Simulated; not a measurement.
## Ca2P (built on the sites of a database entry of Ba2N): phonon inputs changed

Aim: a phonon run on Ca2P (built on the sites of a database entry of Ba2N) at the usual settings, then tests of other inputs against it.

Program: an electronic-structure code. Level of theory: DFT PBEsol, scalar-relativistic, plane waves, norm-conserving pseudopotentials. Results are calculated unless marked as measured.

The structure was built from a prototype and need not be the compound's stable phase.

## (1) Starting point

Symmetry: R-3m, No. 166, trigonal system. The conventional cell has a = 4.155 Å, b = 4.155 Å, c = 20.156 Å, α = 90.00°, β = 90.00°, γ = 120.00°. Ca has 3 P at 2.80 Å nearest. Nearest to P lie 6 Ca at 2.80 Å. Farther neighbours are not listed.

## (2) Linear response at the zone centre

The cell comes from relaxations at this level that are not shown. The zone centre is the only wavevector solved here; it holds the modes that light can see, as far as symmetry allows. No field response is asked, since the mesh shows no gap.

Contents of input.yaml:

```yaml
crystal:
  lattice:
    - [2.0777171909, 1.1995688624, 6.7185897912]
    - [-2.0777171909, 1.1995688624, 6.7185897912]
    - [0.0, -2.3991428759, 6.7185888715]
  atoms:
    - { symbol: Ca, position: [0.2615249301, 0.2615249301, 0.2615249301] }
    - { symbol: Ca, position: [0.7384750699, 0.7384750699, 0.7384750699] }
    - { symbol: P, position: [0.0, 0.0, 0.0] }
kpoints:
  mp_grid: { grid: [12, 12, 12] }
hamiltonian:
  xc: pbesol
  pseudopotentials: { kind: nc }
scf:
  occupations: { method: methfessel_paxton, width: 0.2 }
output:
  eigenvalues: true
phonons:
  method: dfpt
```

On the command line:

```bash
> dft run input.yaml --threads 8 --pin off --max-ram 14336MiB --backend cpu --events-out ev --progress --plain --runs-dir out
```

Numbers of over 12 decimals in the logs are rounded to 6 here.

Output:

```text
Engine: dft, aarch64-unknown-linux-gnu
Pseudopotentials: kind: nc
Pseudopotential: Ca, nc, valence charge 10, recommended cutoff 925.187132 eV (normal), Ca.nc.paw (PseudoDojo's, or run here from an input of PseudoDojo's: the run reads no file of this project's for it)
Pseudopotential: P, nc, valence charge 5, recommended cutoff 598.650497 eV (normal), P.nc.paw (PseudoDojo's, or run here from an input of PseudoDojo's: the run reads no file of this project's for it)
Functional definition: PBEsol
  exchange = pbesol_x
  correlation = pbesol_c
Crystal: 3 atoms, lattice volume = 100.471 Å³
Basis set: ecut = 925.187132 eV, 6417 PW (Γ), exchange–correlation on 144×144×144 points (8 copies of the dense FFT grid, shifted against one another)
Bands: 17, of which v1, the nominal top of the filled ones, is band 13 counted from 1 (12 counted from 0)
Symmetry: 12 space group operations
k-points: 476 of 1728 (irreducible under 2 space group operations, time reversal used)
Non-local potential: Ca, projectors of the file, l = 0: 2, l = 1: 2, l = 2: 2
Non-local potential: P, projectors of the file, l = 0: 2, l = 1: 2, l = 2: 2
Initial density: superposition of atomic densities (chi_scale 0.1, normalization cell, long waves kept (reshape's long-wave potential 0.07 eV rms))
Initial wavefunctions: pseudopotential atomic-orbital guess
Functional: x = pbesol(κ = 0.804, μ = 0.123457), c = pbesol(β = 0.046)
SCF iter   1: F=—  HF=-2294.497868 eV  |F-HF|=—  |Δ(HF+E_count)|=         —  Δρ=2.52e-2  dr2=1.69e0  ethr=3.10e-3  ⟨swp⟩=12.9  Hψ=75211  notcnv=0
preconditioner: auto → Kerker (q_TF=auto, 2.164 Å⁻¹)  [metal: Δε(μ)=0.007 eV  Ē_g=5.918 eV  σ=0.200 eV  W_gap=0.03  n_scr=22 (ndim 8)  ℏωp=11.1 eV  f_vac=0.000  D(μ)=3.23/eV (n_scr^D=28)]
SCF iter   2: F=—  HF=-2294.243317 eV  |F-HF|=—  |Δ(HF+E_count)|=   2.55e-1  S|Δr|=    0.00e0  Δρ=1.58e-2  dr2=8.38e-1  ethr=3.10e-3  ⟨swp⟩=3.0  Hψ=14564  notcnv=0
SCF iter   3: F=—  HF=-2294.018357 eV  |F-HF|=—  |Δ(HF+E_count)|=   2.25e-1  S|Δr|=    0.00e0  Δρ=4.13e-3  dr2=9.04e-2  ethr=3.10e-3  ⟨swp⟩=4.0  Hψ=14567  notcnv=0
SCF iter   4: F=—  HF=-2293.995705 eV  |F-HF|=—  |Δ(HF+E_count)|=   2.27e-2  S|Δr|=    0.00e0  Δρ=2.04e-3  dr2=1.46e-2  ethr=3.62e-4  ⟨swp⟩=2.0  Hψ=12225  notcnv=0
SCF iter   5: F=—  HF=-2293.993028 eV  |F-HF|=—  |Δ(HF+E_count)|=   2.68e-3  S|Δr|=    0.00e0  Δρ=6.48e-4  dr2=1.40e-3  ethr=5.83e-5  ⟨swp⟩=1.9  Hψ=10750  notcnv=0
SCF iter   6: F=—  HF=-2293.992894 eV  |F-HF|=—  |Δ(HF+E_count)|=   1.34e-4  S|Δr|=    0.00e0  Δρ=2.63e-4  dr2=7.48e-5  ethr=5.60e-6  ⟨swp⟩=2.8  Hψ=13496  notcnv=0
SCF iter   7: F=—  HF=-2293.992927 eV  |F-HF|=—  |Δ(HF+E_count)|=   3.33e-5  S|Δr|=    0.00e0  Δρ=6.87e-5  dr2=1.47e-5  ethr=2.99e-7  ⟨swp⟩=2.1  Hψ=13915  notcnv=0
SCF iter   8: F=—  HF=-2293.992925 eV  |F-HF|=—  |Δ(HF+E_count)|=   2.42e-6  S|Δr|=    0.00e0  Δρ=1.98e-5  dr2=7.70e-7  ethr=5.90e-8  ⟨swp⟩=2.2  Hψ=10567  notcnv=0
SCF iter   9: F=—  HF=-2293.993014 eV  |F-HF|=—  |Δ(HF+E_count)|=   8.96e-5  S|Δr|=    0.00e0  Δρ=8.00e-6  dr2=8.88e-8  ethr=3.08e-9  ⟨swp⟩=2.7  Hψ=13712  notcnv=0
SCF iter  10: F=—  HF=-2293.993014 eV  |F-HF|=—  |Δ(HF+E_count)|=   1.37e-8  S|Δr|=    0.00e0  Δρ=4.49e-6  dr2=1.89e-8  ethr=3.55e-10  ⟨swp⟩=2.6  Hψ=14717  notcnv=0
SCF iter  11: F=—  HF=-2293.993014 eV  |F-HF|=—  |Δ(HF+E_count)|=   4.38e-9  S|Δr|=    0.00e0  Δρ=1.01e-6  dr2=1.20e-9  ethr=7.56e-11  ⟨swp⟩=2.5  Hψ=15213  notcnv=0
SCF iter  12: F=—  HF=-2293.993014 eV  |F-HF|=—  |Δ(HF+E_count)|=  2.51e-10  S|Δr|=    0.00e0  Δρ=2.05e-7  dr2=6.51e-11  ethr=4.81e-12  ⟨swp⟩=2.2  Hψ=12267  notcnv=0
SCF iter  13: F=-2293.993014 eV  HF=-2293.993014 eV  |F-HF|=0.00e0  |Δ(HF+E_count)|=  2.46e-11  S|Δr|=    0.00e0  Δρ=4.83e-8  dr2=4.22e-12  ethr=1.00e-12  ⟨swp⟩=11.3  Hψ=60526  notcnv=0
SCF 1 converged in 13 iterations: F = -2293.993014 eV  dr2 = 4.22e-12
DFPT response loops at Γ: preconditioner auto → Kerker (q_TF=auto, 2.164 Å⁻¹) (partly filled bands, converged f_vac=0.000); β = 1.00, the filter's whole step (`scf.mixing.beta` (0.50) is not read by the response loops under this deck's `scf.mixing.preconditioner`; to damp them name `kerker` or `kerker_dos`, under which they read `scf.mixing.beta`, and type it under 1.00, their step now; both keys bind the ground state too); Broyden in place of MSR1
SCF converged after 13 iterations
Stability not checked: this state was not tested for a lower state beside it, because cold or Methfessel-Paxton smearing, or corrected tetrahedra, fill the levels in a way that the test cannot read (fill_not_monotonic; see scf.lower_state_search)
Free energy (F): -2293.993014 eV
Harris-Foulkes:  -2293.993014 eV  (|F-HF|=0.00e0)
Internal energy: -2293.992212 eV  (E = F + TS)
E sigma→0 (E₀):  -2293.992814 eV
Entropy (-TS):   -0.000803 eV (-0.268 meV/atom)
Fermi energy:    5.212269 eV
Step filling:    the computed levels leave a gap of 0.0006 eV = 0.0 smearing widths at the electron count; against every level under it full and every level over it empty, smearing changes F+E_penalty+E_count by +0.345 meV and its σ→0 estimate by +0.546 meV
--- Per-component energies (eV) ---
  E_band       = -331.881216
  E_kinetic    = 791.101822
  E_local      = -2207.583251  (includes V_loc(G=0)·N_el)
  E_nonlocal   = 202.679839
  E_hartree    = 659.544985
  E_xc         = -450.993803
  E_vxc        = -437.169597  (∫ρ·V_xc dr)
  E_ewald      = -1288.741803
  E_smearing   = -0.000803  (= −TS)
  E_closure    = -0.000000  (closes the sum)
  Σ components = -2293.993014   (vs F -2293.993014, Δ=0.00e0)
--- Band table (eV; the first three rows and the last of 476) ---
  k-point 0: bands = [... 9 lower, 2.2027, 3.5630, 3.9708, 3.9708, 7.4745, 7.4745, 7.8410, 8.4265]
  k-point 1: bands = [... 9 lower, 2.2643, 3.4143, 3.9586, 4.0417, 7.3287, 7.5323, 7.8804, 8.1870]
  k-point 2: bands = [... 9 lower, 2.4403, 3.0738, 3.9244, 4.2082, 6.9623, 7.6991, 7.7801, 8.0345]
  k-point 475: bands = [... 9 lower, 1.6578, 3.9898, 3.9898, 4.9956, 6.7340, 7.6025, 7.6025, 7.9948]
--- Phonons (Γ-DFPT): 4 representative perturbations + reference, on 476 of 1728 k-points (Σ response iterations 12) ---
  k mesh reduced under 2 symmetry operations, with k and −k counted as one. Each operation leaves every solved perturbation unchanged. A smaller set is not used because it would not reduce the number of displacements times k-points to solve
  ASR residual: 1.598e-5 → 0.000e0 eV/Å²; symmetrization residual: 1.291e-4 eV/Å²
  ASR residual per site (eV/Å²): 1.60e-5 1.60e-5 1.55e-5
  Γ frequencies (cm⁻¹): 0.00 0.00 0.00 157.69 157.69 228.09 249.91 257.90 257.90
  non-analytic LO–TO correction: not included (Born effective charges unavailable; polar crystals: no LO–TO splitting at Γ)
```

Run time: 2.9 min. Hardware: 8 threads of Arm Neoverse V2, shared host; peak memory 7.5 GiB.

Numbers from this step:

* volume per atom: 33.49 Å³
* gap on the k-mesh: 0 eV
* sum-rule residual before enforcement: 1.60e-5 eV/Å²
* point group: -3m
* highest optical mode at the zone centre (no LO-TO term): 257.9 cm⁻¹
* lowest optical zone-centre mode: 157.7 cm⁻¹

Patterns of degenerate modes are one choice out of their space. Modes at Γ, with each element's share of the kinetic energy:

```csv
mode,frequency (cm⁻¹),symmetry,Ca %,P %
1,0.0,acoustic,72,28
2,0.0,acoustic,72,28
3,0.0,acoustic,72,28
4,157.7,Eg,100,0
5,157.7,Eg,100,0
6,228.1,A1g,100,0
7,249.9,A2u,28,72
8,257.9,Eu,28,72
9,257.9,Eu,28,72
```

Displacements in mode 4 (157.7 cm⁻¹), the largest set to 1:
```
Ca1  0.00  1.00  0.00
Ca2  0.00 -1.00  0.00
P3   0.00  0.00  0.00
```

Displacements in mode 6 (228.1 cm⁻¹), the largest set to 1:
```
Ca1  0.00  0.00 -1.00
Ca2  0.00  0.00  1.00
P3   0.00  0.00  0.00
```

Before it was imposed, the acoustic sum rule was missed by 1.6e-5 eV/Å². Small misses are needed for a sound result but don't prove that mesh and cutoff are converged. The lowest optical mode is real, 158 cm⁻¹.

## (3) Test: SCF threshold 0.001 eV

The change under test: SCF threshold 0.001 eV. Left out, the threshold of a response run is 1e-10 eV or tighter, since second derivatives need a tighter ground state than energies do; the typed value is looser. Against the base run the input also has a 2×2×2 q mesh and a cap on SCF iterations.

input.yaml, the sections that differ from step 2:

```yaml
scf:
  occupations: { method: methfessel_paxton, width: 0.2 }
  max_iter: 80
  convergence: { dr2_threshold: 0.001 }
phonons:
  method: dfpt
  qmesh: [2, 2, 2]
  temperatures: { t_max: 1000, t_step: 50 }
  qpath:
    path:
      - [[0.0, 0.0, 0.0], [0.5, 0.5, 0.5], [0.81208112, 0.18791888, 0.5]]
      - [[0.5, -0.18791888, 0.18791888], [0.5, 0.0, 0.0], [0.0, 0.0, 0.0], [0.34395944, -0.34395944, 0.0]]
      - [[0.65604056, 0.0, 0.34395944], [0.5, 0.0, 0.5], [0.0, 0.0, 0.0]]
    npoints: 10
# crystal, kpoints, hamiltonian, output: as in step 2
```

Output:

```text
Engine: dft, aarch64-unknown-linux-gnu
Pseudopotentials: kind: nc
Pseudopotential: Ca, nc, valence charge 10, recommended cutoff 925.187132 eV (normal), Ca.nc.paw (PseudoDojo's, or run here from an input of PseudoDojo's: the run reads no file of this project's for it)
Pseudopotential: P, nc, valence charge 5, recommended cutoff 598.650497 eV (normal), P.nc.paw (PseudoDojo's, or run here from an input of PseudoDojo's: the run reads no file of this project's for it)
Functional definition: PBEsol
  exchange = pbesol_x
  correlation = pbesol_c
Crystal: 3 atoms, lattice volume = 100.471 Å³
Basis set: ecut = 925.187132 eV, 6417 PW (Γ), exchange–correlation on 144×144×144 points (8 copies of the dense FFT grid, shifted against one another)
Bands: 17, of which v1, the nominal top of the filled ones, is band 13 counted from 1 (12 counted from 0)
Symmetry: 12 space group operations
k-points: 189 of 1728
Non-local potential: Ca, projectors of the file, l = 0: 2, l = 1: 2, l = 2: 2
Non-local potential: P, projectors of the file, l = 0: 2, l = 1: 2, l = 2: 2
Initial density: superposition of atomic densities (chi_scale 0.1, normalization cell, long waves kept (reshape's long-wave potential 0.07 eV rms))
Initial wavefunctions: pseudopotential atomic-orbital guess
Functional: x = pbesol(κ = 0.804, μ = 0.123457), c = pbesol(β = 0.046)
SCF iter   1: F=—  HF=-2294.498013 eV  |F-HF|=—  |Δ(HF+E_count)|=         —  Δρ=2.52e-2  dr2=1.69e0  ethr=3.10e-3  ⟨swp⟩=12.8  Hψ=29829  notcnv=0
preconditioner: auto → Kerker (q_TF=auto, 2.164 Å⁻¹)  [metal: Δε(μ)=0.007 eV  Ē_g=5.918 eV  σ=0.200 eV  W_gap=0.03  n_scr=22 (ndim 8)  ℏωp=11.1 eV  f_vac=0.000  D(μ)=3.23/eV (n_scr^D=28)]
SCF iter   2: F=—  HF=-2294.243553 eV  |F-HF|=—  |Δ(HF+E_count)|=   2.54e-1  S|Δr|=    0.00e0  Δρ=1.58e-2  dr2=8.38e-1  ethr=3.10e-3  ⟨swp⟩=3.0  Hψ=5773  notcnv=0
SCF iter   3: F=—  HF=-2294.018303 eV  |F-HF|=—  |Δ(HF+E_count)|=   2.25e-1  S|Δr|=    0.00e0  Δρ=4.13e-3  dr2=9.05e-2  ethr=3.10e-3  ⟨swp⟩=3.9  Hψ=5708  notcnv=0
SCF iter   4: F=—  HF=-2293.995843 eV  |F-HF|=—  |Δ(HF+E_count)|=   2.25e-2  S|Δr|=    0.00e0  Δρ=2.05e-3  dr2=1.46e-2  ethr=3.62e-4  ⟨swp⟩=2.1  Hψ=4917  notcnv=0
SCF iter   5: F=—  HF=-2293.993114 eV  |F-HF|=—  |Δ(HF+E_count)|=   2.73e-3  S|Δr|=    0.00e0  Δρ=6.47e-4  dr2=1.40e-3  ethr=5.86e-5  ⟨swp⟩=1.9  Hψ=4223  notcnv=0
SCF iter   6: F=—  HF=-2293.992981 eV  |F-HF|=—  |Δ(HF+E_count)|=   1.33e-4  S|Δr|=    0.00e0  Δρ=2.81e-4  dr2=7.97e-5  ethr=5.61e-6  ⟨swp⟩=2.7  Hψ=5319  notcnv=0
SCF iter   7: F=-2293.993008 eV  HF=-2293.993016 eV  |F-HF|=8.03e-6  |Δ(HF+E_count)|=   3.54e-5  S|Δr|=    0.00e0  Δρ=8.01e-5  dr2=1.71e-5  ethr=3.19e-7  ⟨swp⟩=21.3  Hψ=43990  notcnv=0
SCF 1 converged in 7 iterations: F = -2293.993008 eV  dr2 = 1.71e-5
phonons: the bands overlap, so this run is a metal and interpolates without the dipole-dipole term. If the crystal is really an insulator or semiconductor, its LO-TO splitting is missing
NSCF: frozen V_eff on 189 k-points
WARN: eigensolver did not converge in 30 slots of this pass, the one above among them; of largest residual over every band (k=68): 1 band(s) unlocked (lowest unlocked band 16, counted from 0; max residual 5.21e-3 eV among the unlocked bands, 5.21e-3 eV over every band); of lowest unlocked band (k=5): band 16
NSCF: frozen V_eff on 476 k-points
DFPT response loops at q = (0, 0, 0) (fractional): preconditioner auto → Kerker (q_TF=auto, 2.164 Å⁻¹) (partly filled bands, converged f_vac=0.000); β = 1.00, the filter's whole step (`scf.mixing.beta` (0.50) is not read by the response loops under this deck's `scf.mixing.preconditioner`; to damp them name `kerker` or `kerker_dos`, under which they read `scf.mixing.beta`, and type it under 1.00, their step now; both keys bind the ground state too); Broyden in place of MSR1
NSCF: frozen V_eff on 952 k-points
DFPT response loops at q = (0, 0, -0.5) (fractional): mixed as the last ones told, above
NSCF: frozen V_eff on 1736 k-points
DFPT response loops at q = (0, -0.5, -0.5) (fractional): mixed as the last ones told, above
NSCF: frozen V_eff on 952 k-points
DFPT response loops at q = (-0.5, -0.5, -0.5) (fractional): mixed as the last ones told, above
```

Wall time 12 min (8 threads); peak memory 7.9 GiB.

Residual by cycle:

cycle, log10 residual and a bar from the least value:
```
        1        0.2 ##############################
        2       -0.1 ############################
        3       -1.0 ######################
        4       -1.8 ##################
        5       -2.9 ###########
        6       -4.1 ####
        7       -4.8
```

The run was cut off at its time limit.

After 7 cycles the residual stands at 1.7e-5.

The program's message: “Warning: RAYON_NUM_THREADS=8 ignore”

The fault put into the input: an SCF threshold too loose for phonons.

## (4) Test: symmetry off

The change under test: symmetry off. The result should not change, only the cost.

input.yaml, the sections that differ from step 3:

```yaml
crystal:
  lattice:
    - [2.0777171909, 1.1995688624, 6.7185897912]
    - [-2.0777171909, 1.1995688624, 6.7185897912]
    - [0.0, -2.3991428759, 6.7185888715]
  atoms:
    - { symbol: Ca, position: [0.2615249301, 0.2615249301, 0.2615249301] }
    - { symbol: Ca, position: [0.7384750699, 0.7384750699, 0.7384750699] }
    - { symbol: P, position: [0.0, 0.0, 0.0] }
  symmetry: { detect: false }
scf:
  occupations: { method: methfessel_paxton, width: 0.2 }
phonons:
  method: dfpt
# kpoints, hamiltonian, output: as in step 3
```

Output:

```text
Engine: dft, aarch64-unknown-linux-gnu
Pseudopotentials: kind: nc
Pseudopotential: Ca, nc, valence charge 10, recommended cutoff 925.187132 eV (normal), Ca.nc.paw (PseudoDojo's, or run here from an input of PseudoDojo's: the run reads no file of this project's for it)
Pseudopotential: P, nc, valence charge 5, recommended cutoff 598.650497 eV (normal), P.nc.paw (PseudoDojo's, or run here from an input of PseudoDojo's: the run reads no file of this project's for it)
Functional definition: PBEsol
  exchange = pbesol_x
  correlation = pbesol_c
Crystal: 3 atoms, lattice volume = 100.471 Å³
Basis set: ecut = 925.187132 eV, 6417 PW (Γ), exchange–correlation on 144×144×144 points (8 copies of the dense FFT grid, shifted against one another)
Bands: 17, of which v1, the nominal top of the filled ones, is band 13 counted from 1 (12 counted from 0)
Symmetry: 1 space group operations
k-points: 868 of 1728 (time reversal used)
Non-local potential: Ca, projectors of the file, l = 0: 2, l = 1: 2, l = 2: 2
Non-local potential: P, projectors of the file, l = 0: 2, l = 1: 2, l = 2: 2
Initial density: superposition of atomic densities (chi_scale 0.1, normalization cell, long waves kept (reshape's long-wave potential 0.07 eV rms))
Initial wavefunctions: pseudopotential atomic-orbital guess
Functional: x = pbesol(κ = 0.804, μ = 0.123457), c = pbesol(β = 0.046)
SCF iter   1: F=—  HF=-2294.497977 eV  |F-HF|=—  |Δ(HF+E_count)|=         —  Δρ=2.52e-2  dr2=1.69e0  ethr=3.10e-3  ⟨swp⟩=13.0  Hψ=137830  notcnv=0
preconditioner: auto → Kerker (q_TF=auto, 2.164 Å⁻¹)  [metal: Δε(μ)=0.007 eV  Ē_g=5.918 eV  σ=0.200 eV  W_gap=0.03  n_scr=22 (ndim 8)  ℏωp=11.1 eV  f_vac=0.000  D(μ)=3.23/eV (n_scr^D=28)]
SCF iter   2: F=—  HF=-2294.243328 eV  |F-HF|=—  |Δ(HF+E_count)|=   2.55e-1  S|Δr|=    0.00e0  Δρ=1.57e-2  dr2=8.38e-1  ethr=3.10e-3  ⟨swp⟩=3.0  Hψ=26658  notcnv=0
SCF iter   3: F=—  HF=-2294.018560 eV  |F-HF|=—  |Δ(HF+E_count)|=   2.25e-1  S|Δr|=    0.00e0  Δρ=4.12e-3  dr2=9.08e-2  ethr=3.10e-3  ⟨swp⟩=4.0  Hψ=26425  notcnv=0
SCF iter   4: F=—  HF=-2293.995772 eV  |F-HF|=—  |Δ(HF+E_count)|=   2.28e-2  S|Δr|=    0.00e0  Δρ=2.05e-3  dr2=1.47e-2  ethr=3.63e-4  ⟨swp⟩=2.1  Hψ=22561  notcnv=0
SCF iter   5: F=—  HF=-2293.993026 eV  |F-HF|=—  |Δ(HF+E_count)|=   2.75e-3  S|Δr|=    0.00e0  Δρ=6.47e-4  dr2=1.40e-3  ethr=5.89e-5  ⟨swp⟩=1.9  Hψ=19473  notcnv=0
SCF iter   6: F=—  HF=-2293.992891 eV  |F-HF|=—  |Δ(HF+E_count)|=   1.35e-4  S|Δr|=    0.00e0  Δρ=2.76e-4  dr2=7.79e-5  ethr=5.59e-6  ⟨swp⟩=2.8  Hψ=24786  notcnv=0
SCF iter   7: F=—  HF=-2293.992927 eV  |F-HF|=—  |Δ(HF+E_count)|=   3.54e-5  S|Δr|=    0.00e0  Δρ=7.58e-5  dr2=1.65e-5  ethr=3.11e-7  ⟨swp⟩=2.0  Hψ=25177  notcnv=0
SCF iter   8: F=—  HF=-2293.992924 eV  |F-HF|=—  |Δ(HF+E_count)|=   2.80e-6  S|Δr|=    0.00e0  Δρ=2.13e-5  dr2=8.87e-7  ethr=6.61e-8  ⟨swp⟩=2.3  Hψ=20633  notcnv=0
SCF iter   9: F=—  HF=-2293.993014 eV  |F-HF|=—  |Δ(HF+E_count)|=   9.05e-5  S|Δr|=    0.00e0  Δρ=7.51e-6  dr2=9.26e-8  ethr=3.55e-9  ⟨swp⟩=2.5  Hψ=23731  notcnv=0
SCF iter  10: F=—  HF=-2293.993014 eV  |F-HF|=—  |Δ(HF+E_count)|=   1.60e-8  S|Δr|=    0.00e0  Δρ=2.66e-6  dr2=1.09e-8  ethr=3.70e-10  ⟨swp⟩=2.3  Hψ=24442  notcnv=0
SCF iter  11: F=—  HF=-2293.993014 eV  |F-HF|=—  |Δ(HF+E_count)|=  9.58e-10  S|Δr|=    0.00e0  Δρ=9.10e-7  dr2=6.39e-10  ethr=4.37e-11  ⟨swp⟩=2.3  Hψ=25174  notcnv=0
SCF iter  12: F=—  HF=-2293.993014 eV  |F-HF|=—  |Δ(HF+E_count)|=  2.86e-11  S|Δr|=    0.00e0  Δρ=2.57e-7  dr2=7.25e-11  ethr=2.55e-12  ⟨swp⟩=2.3  Hψ=26273  notcnv=0
SCF iter  13: F=-2293.993014 eV  HF=-2293.993014 eV  |F-HF|=1.82e-12  |Δ(HF+E_count)|=  8.64e-12  S|Δr|=    0.00e0  Δρ=5.53e-8  dr2=4.66e-12  ethr=1.00e-12  ⟨swp⟩=11.5  Hψ=110840  notcnv=0
SCF 1 converged in 13 iterations: F = -2293.993014 eV  dr2 = 4.66e-12
DFPT response loops at Γ: preconditioner auto → Kerker (q_TF=auto, 2.164 Å⁻¹) (partly filled bands, converged f_vac=0.000); β = 1.00, the filter's whole step (`scf.mixing.beta` (0.50) is not read by the response loops under this deck's `scf.mixing.preconditioner`; to damp them name `kerker` or `kerker_dos`, under which they read `scf.mixing.beta`, and type it under 1.00, their step now; both keys bind the ground state too); Broyden in place of MSR1
the response loops of the zone centre start from zero, take more passes and end by a threshold: the memory limit or budget leaves too little room for the subspace of the ground state's own states beside the solves, or none could be made (phonons.method)
```

Elapsed: 11 min, on 8 threads; peak memory 11 GiB.

The run was cut off at the time limit after its SCF cycle had converged; no result of it is taken.

The program's message: “Warning: RAYON_NUM_THREADS=8 ignore”

## (5) What came out

```json
{
 "highest optical mode at the zone centre (no LO-TO term), base": "258 cm⁻¹",
 "lowest optical zone-centre mode, base": "158 cm⁻¹"
}
```

With SCF threshold 0.001 eV the run was stopped at its time limit after 712 s, which says nothing on the setting. With symmetry off the run was stopped at its time limit after 676 s, which says nothing on the setting. With no gap, or one that is small against the smearing, the frequencies hang on the k mesh and the smearing, most of all near Kohn anomalies. The phonon runs are without spin polarisation, although the cell has an odd electron count. The starting cell was built on a prototype and not taken from a measurement, so the phase need not exist. These are harmonic frequencies at zero temperature: anharmonic shifts, linewidths and thermal expansion are left out.

[Logs are printed without paths, hosts, clocks, repeated set-up lines and the standing remarks that a program may print on its own settings, such as how far it seeks lower states.]

[Hosts, paths, dates, database ids (printed as entryN), source tags and the programs' standing remarks are cut or masked in the printed files.]
